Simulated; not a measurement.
Computed results, one entry a study. Some values are withheld and marked by numbers in brackets.

**Stack of Ta2CF2 MXene under Zr2NO2 MXene, unshifted in a perpendicular field**

The cell holds 10 atoms: 2 F, 2 Ta, 1 C, 2 O, 2 Zr and 1 N. Its edges and angles: a = 3.196 Å, b = 3.196 Å, c = 29.407 Å, α = 90.0°, β = 90.0°, γ = 120.0°. Regions: layer 1: Ta2CF2 MXene, 5 atoms (2 F, 2 Ta and 1 C); layer 2: Zr2NO2 MXene, 5 atoms (2 O, 2 Zr and 1 N). Vacuum lies along c.

* method: plane-wave DFT, PBEsol-D3(BJ), built-in PAW (and 2 further levels or steps)
* program: unnamed code
* settings of one run: cutoff 420 eV, 18×18×1 k-mesh, smearing width 0.02585 eV, 2 layers, stack of Ta2CF2 MXene under Zr2NO2 MXene, unshifted, PAW set soft 2
* cost: 11 runs, 20 min in all on 4 threads of Intel Xeon Platinum 8375C at 2.90GHz (Ice Lake), shared host (the runs of this entry)
* notes: The program’s warnings: xc potential rough in thin density. There is no gap over 0.03 eV, with or without the field. The first relaxation ran with spin and lost its moment, and the later runs have none; other magnetic states were not tried. Spin-orbit coupling is left out, which matters for the bands of elements this heavy. The MXene’s terminations sit over the metal atoms of its far layer; the site over carbon or nitrogen, which some compounds prefer, was not run.
* gap without field: none
* work function, upper face: 4.96 eV
* step between the vacuum levels: [1]
* equivalent conductor thickness, atoms held: 12.1 Å
* equivalent conductor thickness, atoms relaxed: 12.5 Å

Fill in the bracketed values.

[1] step between the vacuum levels (Ta2CF2 MXene under Zr2NO2 MXene, AA): 1.20 eV. The two faces differ: the vacuum level above lies 1.20 eV higher than the one below.

[Hosts, paths, dates, database ids (printed as entryN), source tags and the programs' standing remarks are cut or masked in the printed files.]

[Maps of the electrostatic potential energy from the program leave out the sawtooth potential of an applied field or a dipole correction, so their vacuum need not be flat; planar profiles and work functions include it.]
